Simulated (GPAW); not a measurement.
## CrCl3 monolayer: work function by functional and basis

Aim: the work function of both faces of CrCl3 monolayer, and its spread over functionals and bases. Where a layer proves gapped, the work function hangs on where the smearing puts the Fermi level, and the band edges take its place.

Method: GPAW, PAW setups; layer in a repeated cell with vacuum, relaxation of atoms and in-plane cell, in the first sound run; inputs show where later runs differ, in GPAW 26.7.0.

### 1. Set-up

The cell holds 8 atoms: 6 Cl and 2 Cr. Its edges and angles: a = 5.982 Å, b = 5.982 Å, c = 16.728 Å, α = 90.0°, β = 90.0°, γ = 120.0°. Vacuum lies along c.

### 2. Relaxation

The atoms are relaxed first, since the surface dipole, and with it the work function, follows the positions of the outer layers.

run.py reads:

```python
import json
import numpy as np
from ase import Atoms
from ase.filters import FrechetCellFilter
from ase.optimize import BFGS
from gpaw import GPAW, PW

slab = Atoms(
    ['Cl', 'Cl', 'Cl', 'Cr', 'Cr', 'Cl', 'Cl', 'Cl'],
    positions=[
        [3.82832, 0.00000, 7.00000],
        [-1.91416, 3.31542, 7.00000],
        [1.07671, 1.86493, 7.00000],
        [-0.00000, 3.45356, 8.36384],
        [2.99088, 1.72678, 8.36384],
        [2.15343, 0.00000, 9.72768],
        [-1.07671, 1.86493, 9.72768],
        [1.91416, 3.31542, 9.72768]],
    cell=[[5.98175, 0.0, 0.0], [-2.99088, 5.18035, 0.0], [0.0, 0.0, 16.7277]],
    pbc=[True, True, True],
    magmoms=[0.0, 0.0, 0.0, 3.0, 3.0, 0.0, 0.0, 0.0])

slab.calc = GPAW(mode=PW(600), xc='PBE', kpts={'size': (6, 6, 1), 'gamma': True},
                 occupations={'name': 'fermi-dirac', 'width': 0.05}, nbands='160%',
                 convergence={'density': 1e-05}, maxiter=200,
                 symmetry={'tolerance': 1e-3}, txt='slab.txt')
result = {}
# The in-plane cell is free; stress needs a cell that repeats along all three vectors
path = []
opt = BFGS(FrechetCellFilter(slab, mask=[1, 1, 0, 0, 0, 1]), maxstep=0.2)
opt.attach(lambda: path.append((slab.get_potential_energy(), slab.positions.tolist(), slab.get_forces().tolist())))
result['relaxed'] = bool(opt.run(fmax=0.02, steps=45))
result['path'] = path
result['cell'] = slab.cell.tolist()
print('in-plane lattice', slab.cell.cellpar().round(4)[[0, 1, 5]])
energy = slab.get_potential_energy()
fermi = slab.calc.get_fermi_level()
v = slab.calc.get_electrostatic_potential().mean((0, 1)) - fermi
n = slab.calc.get_pseudo_density().mean((0, 1))
L = slab.cell[2, 2]
z = np.arange(len(v)) * L / len(v)
low, high = slab.positions[:, 2].min(), slab.positions[:, 2].max()
below, above = np.interp([low - 4.8, high + 4.8], z, v)
slopes = [np.interp(x, z, np.gradient(v, z)) for x in (low - 4.8, high + 4.8)]
eps = np.array([[slab.calc.get_eigenvalues(k, s) for k in range(len(slab.calc.get_ibz_k_points()))]
                for s in range(slab.calc.get_number_of_spins())]) - fermi
top, bottom = eps[eps < 0].max(), eps[eps > 0].min()
dipole = slab.get_dipole_moment()[2]
print(f'energy {energy:.4f} eV, Fermi level {fermi:.4f} eV, dipole {dipole:.5f} e A')
print(f'potential 4.8 A off the faces, from the Fermi level: lower {below:.4f} eV, upper {above:.4f} eV')
print(f'slope of the potential there: lower {slopes[0]:.5f}, upper {slopes[1]:.5f} eV/A')
print(f'nearest levels on the mesh: {top:.4f} and {bottom:.4f} eV')
print('magnetic moment', round(slab.get_magnetic_moment(), 3))
result.update(energy=energy, fermi=fermi, dipole=dipole, below=below, above=above, slopes=slopes, edges=[top, bottom],
              z=z.tolist(), v=v.tolist(), n=n.tolist(), positions=slab.positions.tolist(),
              forces=slab.get_forces(apply_constraint=False).tolist(), moments=slab.get_magnetic_moments().tolist())
json.dump(result, open('result.json', 'w'))
```

Command:

```bash
> OMP_NUM_THREADS=1 OPENBLAS_NUM_THREADS=1 python run.py
```

Output:

```text
Step          Energy          fmax
BFGS:    0      -38.802463        0.153708
BFGS:    1      -38.803723        0.148534
BFGS:    2      -38.821907        0.049965
BFGS:    3      -38.822239        0.046254
BFGS:    4      -38.823878        0.033772
BFGS:    5      -38.824088        0.036955
BFGS:    6      -38.824802        0.041045
BFGS:    7      -38.825665        0.033834
BFGS:    8      -38.826661        0.014982
in-plane lattice [  6.0501   6.0501 120.    ]
energy -38.8267 eV, Fermi level -2.8322 eV, dipole -0.00034 e A
potential 4.8 A off the faces, from the Fermi level: lower 5.9173 eV, upper 5.9181 eV
slope of the potential there: lower -0.00023, upper -0.00015 eV/A
nearest levels on the mesh: -0.8474 and 0.9057 eV
magnetic moment 6.0
```

It took 57 min on 1 thread of Intel Xeon Platinum 8175M at 2.50GHz (Skylake/Cascade Lake), shared host; peak memory 1 GiB.

This step gave:

```yaml
dipole_along_the_normal: -3.36e-4 e·Å
levels_nearest_the_fermi_level_on_the_mesh: -0.8474, 0.9057 eV from the Fermi level
site_moments: -0.01159, -0.01159, -0.01159, 2.756, 2.756, -0.01159, -0.01159, -0.01159 μB
sum_of_the_site_moments: 5.443 μB
```

Electrostatic potential energy of an electron (without an applied field's), less the Fermi level, planar mean against z:

| z (Å) | electrostatic potential energy of an electron (without an applied field's), less the Fermi level, planar mean (eV) |
| --- | --- |
| 0 | 5.92 |
| 1 | 5.92 |
| 2 | 5.92 |
| 3 | 5.92 |
| 4 | 5.92 |
| 5 | 5.87 |
| 6 | 4.59 |
| 7 | -14.2 |
| 8 | -3.64 |
| 9 | -2.52 |
| 10 | -7.57 |
| 11 | 5.40 |
| 12 | 5.90 |
| 13 | 5.92 |
| 14 | 5.92 |
| 15 | 5.92 |
| 16 | 5.92 |

Table of pseudo valence density, planar mean by z:

| z (Å) | pseudo valence density, planar mean (e/Å³) |
| --- | --- |
| 0.00 | 0 |
| 0.52 | 0 |
| 0.87 | 0 |
| 1.39 | 0 |
| 1.74 | 0 |
| 2.27 | 0 |
| 2.61 | 9.5e-7 |
| 3.14 | 5.7e-6 |
| 3.66 | 3.1e-5 |
| 4.01 | 9.9e-5 |
| 4.53 | 5.6e-4 |
| 4.88 | 0.00182 |
| 5.40 | 0.0109 |
| 5.75 | 0.0365 |
| 6.27 | 0.199 |
| 6.80 | 0.441 |
| 7.14 | 0.449 |
| 7.67 | 0.375 |
| 8.02 | 0.293 |
| 8.54 | 0.315 |
| 8.89 | 0.312 |
| 9.41 | 0.484 |
| 9.76 | 0.422 |
| 10.28 | 0.308 |
| 10.80 | 0.0663 |
| 11.15 | 0.0199 |
| 11.67 | 0.00329 |
| 12.02 | 0.00101 |
| 12.55 | 1.8e-4 |
| 12.89 | 5.6e-5 |
| 13.42 | 9.9e-6 |
| 13.94 | 1.9e-6 |
| 14.29 | 7.3e-7 |
| 14.81 | 0 |
| 15.16 | 0 |
| 15.68 | 0 |
| 16.03 | 0 |
| 16.55 | 0 |

Site moment by atom:

| atom | site moment (μB) |
| --- | --- |
| Cl1 | -0.01 |
| Cl2 | -0.01 |
| Cl3 | -0.01 |
| Cr4 | 2.76 |
| Cr5 | 2.76 |
| Cl6 | -0.01 |
| Cl7 | -0.01 |
| Cl8 | -0.01 |

The relaxation lowered the energy of the cell by 0.0242 eV (energies extrapolated to zero smearing; the optimiser's log prints free energies). The largest force left on a free atom is 0.015 eV/Å.

### 3. The slab's potential

The work function is the vacuum plateau of the electrostatic potential less the Fermi level; a dipole layer lets the two faces have plateaus of their own.

This step: GPAW, PAW setups; slab in vacuum (GPAW 26.7.0).

The cell differs from the one that the last finished run ended in (c 16.728 → 16.679 Å).

run.py reads:

```python
import json
import numpy as np
from ase import Atoms
from gpaw import GPAW, PW

slab = Atoms(
    ['Cl', 'Cl', 'Cl', 'Cr', 'Cr', 'Cl', 'Cl', 'Cl'],
    positions=[
        [3.87510, 0.00000, 7.00000],
        [-1.93755, 3.35594, 7.00000],
        [1.08751, 1.88364, 7.00000],
        [0.00000, 3.49304, 8.33952],
        [3.02507, 1.74652, 8.33952],
        [2.17503, 0.00000, 9.67905],
        [-1.08751, 1.88364, 9.67905],
        [1.93755, 3.35594, 9.67905]],
    cell=[[6.05013, 0.0, 0.0], [-3.02507, 5.23957, 0.0], [0.0, 0.0, 16.679]],
    pbc=[True, True, False],
    magmoms=[0.0, 0.0, 0.0, 3.0, 3.0, 0.0, 0.0, 0.0])

slab.calc = GPAW(mode=PW(400), xc='PBE', kpts={'size': (6, 6, 1), 'gamma': True},
                 occupations={'name': 'fermi-dirac', 'width': 0.05}, nbands='160%',
                 convergence={'density': 1e-05}, maxiter=200,
                 poissonsolver={'dipolelayer': 'xy'},
                 symmetry={'tolerance': 1e-3}, txt='slab.txt')
result = {}
energy = slab.get_potential_energy()
fermi = slab.calc.get_fermi_level()
v = slab.calc.get_electrostatic_potential().mean((0, 1)) - fermi
n = slab.calc.get_pseudo_density().mean((0, 1))
L = slab.cell[2, 2]
z = np.arange(len(v)) * L / len(v)
low, high = slab.positions[:, 2].min(), slab.positions[:, 2].max()
below, above = np.interp([low - 4.8, high + 4.8], z, v)
slopes = [np.interp(x, z, np.gradient(v, z)) for x in (low - 4.8, high + 4.8)]
eps = np.array([[slab.calc.get_eigenvalues(k, s) for k in range(len(slab.calc.get_ibz_k_points()))]
                for s in range(slab.calc.get_number_of_spins())]) - fermi
top, bottom = eps[eps < 0].max(), eps[eps > 0].min()
dipole = slab.get_dipole_moment()[2]
print(f'energy {energy:.4f} eV, Fermi level {fermi:.4f} eV, dipole {dipole:.5f} e A')
print(f'potential 4.8 A off the faces, from the Fermi level: lower {below:.4f} eV, upper {above:.4f} eV')
print(f'slope of the potential there: lower {slopes[0]:.5f}, upper {slopes[1]:.5f} eV/A')
print(f'nearest levels on the mesh: {top:.4f} and {bottom:.4f} eV')
print('magnetic moment', round(slab.get_magnetic_moment(), 3))
result.update(energy=energy, fermi=fermi, dipole=dipole, below=below, above=above, slopes=slopes, edges=[top, bottom],
              z=z.tolist(), v=v.tolist(), n=n.tolist(), positions=slab.positions.tolist(),
              forces=slab.get_forces(apply_constraint=False).tolist(), moments=slab.get_magnetic_moments().tolist())
json.dump(result, open('result.json', 'w'))
```

Output:

```text
energy -38.5796 eV, Fermi level -2.8225 eV, dipole 0.00153 e A
potential 4.8 A off the faces, from the Fermi level: lower 5.9214 eV, upper 5.9139 eV
slope of the potential there: lower -0.00006, upper 0.00006 eV/A
nearest levels on the mesh: -0.8475 and 0.9054 eV
magnetic moment 6.0
```

Elapsed: 4.4 min, on 1 thread; peak memory 0.42 GiB.

Numbers from this step:

```
dipole along the normal                    : 0.001526 e·Å
levels nearest the Fermi level on the mesh : -0.8475, 0.9054 eV from the Fermi level
upper work function                        : 5.914 eV
lower work function                        : 5.921 eV
site moments                               : -0.01164, -0.01164, -0.01164, 2.755, 2.755, -0.01164, -0.01164, -0.01164 μB
upper ionisation energy                    : 6.761 eV
sum of the site moments                    : 5.440 μB
```

The electrostatic potential energy of an electron (without an applied field's), less the Fermi level, planar mean by z:

| z (Å) | electrostatic potential energy of an electron (without an applied field's), less the Fermi level, planar mean (eV) |
| --- | --- |
| 0 | 5.92 |
| 1 | 5.92 |
| 2 | 5.92 |
| 3 | 5.92 |
| 4 | 5.92 |
| 5 | 5.87 |
| 6 | 4.47 |
| 7 | -14.3 |
| 8 | -3.86 |
| 9 | -2.62 |
| 10 | -6.78 |
| 11 | 5.43 |
| 12 | 5.90 |
| 13 | 5.91 |
| 14 | 5.91 |
| 15 | 5.91 |
| 16 | 5.91 |

Table of pseudo valence density, planar mean by z:

z (Å), pseudo valence density, planar mean (e/Å³) and a bar from the least value:
```
     0.00      0.000 
     0.42      0.000 
     0.83      0.000 
     1.25      0.000 
     1.88      0.000 
     2.29      0.000 
     2.71      0.000 
     3.13      0.000 
     3.54      0.000 
     3.96      0.000 
     4.38      0.000 
     4.80      0.001 
     5.42      0.013 #
     5.84      0.054 ###
     6.25      0.203 #############
     6.67      0.432 ###########################
     7.09      0.440 ###########################
     7.51      0.435 ###########################
     7.92      0.295 ##################
     8.55      0.309 ###################
     8.96      0.346 #####################
     9.38      0.484 ##############################
     9.80      0.429 ###########################
    10.22      0.333 #####################
    10.63      0.108 #######
    11.05      0.026 ##
    11.68      0.003 
    12.09      0.001 
    12.51      0.000 
    12.93      0.000 
    13.34      0.000 
    13.76      0.000 
    14.18      0.000 
    14.59      0.000 
    15.22      0.000 
    15.64      0.000 
    16.05      0.000 
    16.47      0.000
```

The layer is gapped, so the Fermi level lies somewhere inside the gap, set by smearing and numerics, and these work functions are no property of the material; the band edges below the vacuum level are. The potential is flat to 6.3e-5 eV/Å where it is read, so the vacuum is wide enough.

### 4. Self-consistent run: xc = "LDA"

The same geometry under LDA, to see how far the functional moves the levels against the vacuum.

run.py, as its differences from that of step 3:

```diff
@@ -20,3 +20,3 @@
 
-slab.calc = GPAW(mode=PW(400), xc='PBE', kpts={'size': (6, 6, 1), 'gamma': True},
+slab.calc = GPAW(mode=PW(400), xc='LDA', kpts={'size': (6, 6, 1), 'gamma': True},
                  occupations={'name': 'fermi-dirac', 'width': 0.05}, nbands='160%',
```

Output:

```text
energy -42.3346 eV, Fermi level -2.9862 eV, dipole 0.00153 e A
potential 4.8 A off the faces, from the Fermi level: lower 6.0756 eV, upper 6.0680 eV
slope of the potential there: lower -0.00006, upper 0.00006 eV/A
nearest levels on the mesh: -0.7012 and 0.7534 eV
magnetic moment 6.0
```

Run time: 5 min. Hardware: 1 thread; peak memory 0.4 GiB.

Numbers from this step:

* dipole along the normal: 0.001531 e·Å
* levels nearest the Fermi level on the mesh: -0.7012, 0.7534 eV from the Fermi level
* upper work function: 6.068 eV
* lower work function: 6.076 eV
* site moments: -0.01082, -0.01082, -0.01082, 2.729, 2.729, -0.01082, -0.01082, -0.01082 μB
* upper ionisation energy: 6.769 eV
* sum of the site moments: 5.393 μB

Table of electrostatic potential energy of an electron (without an applied field's), less the Fermi level, planar mean by z:

| z (Å) | electrostatic potential energy of an electron (without an applied field's), less the Fermi level, planar mean (eV) |
| --- | --- |
| 0.0 | 6.07 |
| 0.5 | 6.08 |
| 1.0 | 6.08 |
| 1.5 | 6.08 |
| 2.0 | 6.08 |
| 2.5 | 6.08 |
| 3.0 | 6.08 |
| 3.5 | 6.08 |
| 4.0 | 6.07 |
| 4.5 | 6.07 |
| 5.0 | 6.03 |
| 5.5 | 5.81 |
| 6.0 | 4.60 |
| 6.5 | -1.61 |
| 7.0 | -14.2 |
| 7.5 | -4.07 |
| 8.0 | -3.59 |
| 8.5 | -5.06 |
| 9.0 | -2.38 |
| 9.5 | -11.9 |
| 10.0 | -6.65 |
| 10.5 | 3.37 |
| 11.0 | 5.58 |
| 11.5 | 5.98 |
| 12.0 | 6.05 |
| 12.5 | 6.06 |
| 13.0 | 6.07 |
| 13.5 | 6.07 |
| 14.0 | 6.07 |
| 14.5 | 6.07 |
| 15.0 | 6.07 |
| 15.5 | 6.07 |
| 16.0 | 6.07 |
| 16.5 | 6.07 |

The pseudo valence density, planar mean by z:

z (Å), pseudo valence density, planar mean (e/Å³) and a bar from the least value:
```
     0.00      0.000 
     0.63      0.000 
     1.04      0.000 
     1.67      0.000 
     2.29      0.000 
     2.92      0.000 
     3.34      0.000 
     3.96      0.000 
     4.59      0.001 
     5.21      0.006 
     5.63      0.027 ##
     6.25      0.202 #############
     6.88      0.428 ###########################
     7.30      0.484 ##############################
     7.92      0.296 ##################
     8.55      0.311 ###################
     9.17      0.434 ###########################
     9.59      0.440 ###########################
    10.22      0.332 #####################
    10.84      0.054 ###
    11.26      0.013 #
    11.88      0.001 
    12.51      0.000 
    13.13      0.000 
    13.55      0.000 
    14.18      0.000 
    14.80      0.000 
    15.43      0.000 
    15.85      0.000 
    16.47      0.000
```

Site moment by atom:

| atom | site moment (μB) |
| --- | --- |
| Cl1 | -0.01 |
| Cl2 | -0.01 |
| Cl3 | -0.01 |
| Cr4 | 2.73 |
| Cr5 | 2.73 |
| Cl6 | -0.01 |
| Cl7 | -0.01 |
| Cl8 | -0.01 |

Force by atom:

| atom | x (eV/Å) | y (eV/Å) | z (eV/Å) | size |
| --- | --- | --- | --- | --- |
| Cl1 | -0.279 | 0.000 | 0.561 | 0.627 |
| Cl2 | 0.140 | -0.242 | 0.561 | 0.627 |
| Cl3 | 0.140 | 0.242 | 0.561 | 0.627 |
| Cr4 | 0.000 | 0.000 | 0.000 | 0.000 |
| Cr5 | 0.000 | 0.000 | 0.000 | 0.000 |
| Cl6 | 0.279 | 0.000 | -0.561 | 0.627 |
| Cl7 | -0.140 | 0.242 | -0.561 | 0.627 |
| Cl8 | -0.140 | -0.242 | -0.561 | 0.627 |

The highest filled level lies 0.701 eV under the Fermi level, so the ionisation energy from the upper face is 6.068 + 0.701 = 6.769 eV, against 6.761 eV in the base run.

### 5. OptPBE vdW: xc = "optPBE-vdW"

The same geometry under optPBE-vdW, to see how far the functional moves the levels against the vacuum (the van der Waals functionals take revPBE setups).

run.py, as its differences from that of step 4:

```diff
@@ -20,3 +20,3 @@
 
-slab.calc = GPAW(mode=PW(400), xc='LDA', kpts={'size': (6, 6, 1), 'gamma': True},
+slab.calc = GPAW(mode=PW(400), xc='optPBE-vdW', kpts={'size': (6, 6, 1), 'gamma': True},
                  occupations={'name': 'fermi-dirac', 'width': 0.05}, nbands='160%',
```

Output:

```text
energy -89.4959 eV, Fermi level -3.0290 eV, dipole 0.00152 e A
potential 4.8 A off the faces, from the Fermi level: lower 6.1678 eV, upper 6.1603 eV
slope of the potential there: lower -0.00007, upper 0.00007 eV/A
nearest levels on the mesh: -0.8479 and 0.9042 eV
magnetic moment 6.0
```

Wall time 4.7 min (1 thread); peak memory 0.75 GiB.

This step gave:

```yaml
dipole_along_the_normal: 0.001524 e·Å
levels_nearest_the_fermi_level_on_the_mesh: -0.8479, 0.9042 eV from the Fermi level
upper_work_function: 6.160 eV
lower_work_function: 6.168 eV
site_moments: -0.01113, -0.01113, -0.01113, 2.764, 2.764, -0.01113, -0.01113, -0.01113 μB
upper_ionisation_energy: 7.008 eV
sum_of_the_site_moments: 5.461 μB
```

The highest filled level lies 0.848 eV under the Fermi level, so the ionisation energy from the upper face is 6.160 + 0.848 = 7.008 eV, against 6.761 eV in the base run.

### 6. Self-consistent run: xc = "revPBE"

The same geometry under revPBE, to see how far the functional moves the levels against the vacuum.

run.py, as its differences from that of step 5:

```diff
@@ -20,3 +20,3 @@
 
-slab.calc = GPAW(mode=PW(400), xc='optPBE-vdW', kpts={'size': (6, 6, 1), 'gamma': True},
+slab.calc = GPAW(mode=PW(400), xc='revPBE', kpts={'size': (6, 6, 1), 'gamma': True},
                  occupations={'name': 'fermi-dirac', 'width': 0.05}, nbands='160%',
```

Output:

```text
energy -36.6297 eV, Fermi level -2.7594 eV, dipole 0.00152 e A
potential 4.8 A off the faces, from the Fermi level: lower 5.8548 eV, upper 5.8472 eV
slope of the potential there: lower -0.00006, upper 0.00007 eV/A
nearest levels on the mesh: -0.8622 and 0.9217 eV
magnetic moment 6.0
```

Run time: 4.1 min. Hardware: 1 thread; peak memory 0.42 GiB.

This step gave:

* dipole along the normal: 0.001525 e·Å
* levels nearest the Fermi level on the mesh: -0.8622, 0.9217 eV from the Fermi level
* upper work function: 5.847 eV
* lower work function: 5.855 eV
* site moments: -0.01469, -0.01469, -0.01469, 2.774, 2.774, -0.01469, -0.01469, -0.01469 μB
* upper ionisation energy: 6.709 eV
* sum of the site moments: 5.459 μB

The highest filled level lies 0.862 eV under the Fermi level, so the ionisation energy from the upper face is 5.847 + 0.862 = 6.709 eV, against 6.761 eV in the base run.

### 7. Self-consistent run: xc = "RPBE"

The same geometry under RPBE, to see how far the functional moves the levels against the vacuum.

run.py, as its differences from that of step 6:

```diff
@@ -20,3 +20,3 @@
 
-slab.calc = GPAW(mode=PW(400), xc='revPBE', kpts={'size': (6, 6, 1), 'gamma': True},
+slab.calc = GPAW(mode=PW(400), xc='RPBE', kpts={'size': (6, 6, 1), 'gamma': True},
                  occupations={'name': 'fermi-dirac', 'width': 0.05}, nbands='160%',
```

Output:

```text
energy -36.4599 eV, Fermi level -2.7667 eV, dipole 0.00152 e A
potential 4.8 A off the faces, from the Fermi level: lower 5.8716 eV, upper 5.8640 eV
slope of the potential there: lower -0.00006, upper 0.00007 eV/A
nearest levels on the mesh: -0.8669 and 0.9258 eV
magnetic moment 6.0
```

Wall time 3.9 min (1 thread); peak memory 0.42 GiB.

This step gave:

- dipole along the normal: 0.001524 e·Å
- levels nearest the Fermi level on the mesh: -0.8669, 0.9258 eV from the Fermi level
- upper work function: 5.864 eV
- lower work function: 5.872 eV
- site moments: -0.01557, -0.01557, -0.01557, 2.779, 2.779, -0.01557, -0.01557, -0.01557 μB
- upper ionisation energy: 6.731 eV
- sum of the site moments: 5.466 μB

The highest filled level lies 0.867 eV under the Fermi level, so the ionisation energy from the upper face is 5.864 + 0.867 = 6.731 eV, against 6.761 eV in the base run.

(Continued in part 2 of 2.)

[Logs are printed without paths, hosts, clocks, repeated set-up lines and the standing remarks that a program may print on its own settings, such as how far it seeks lower states.]

[Hosts, paths, dates, database ids (printed as entryN), source tags and the programs' standing remarks are cut or masked in the printed files.]
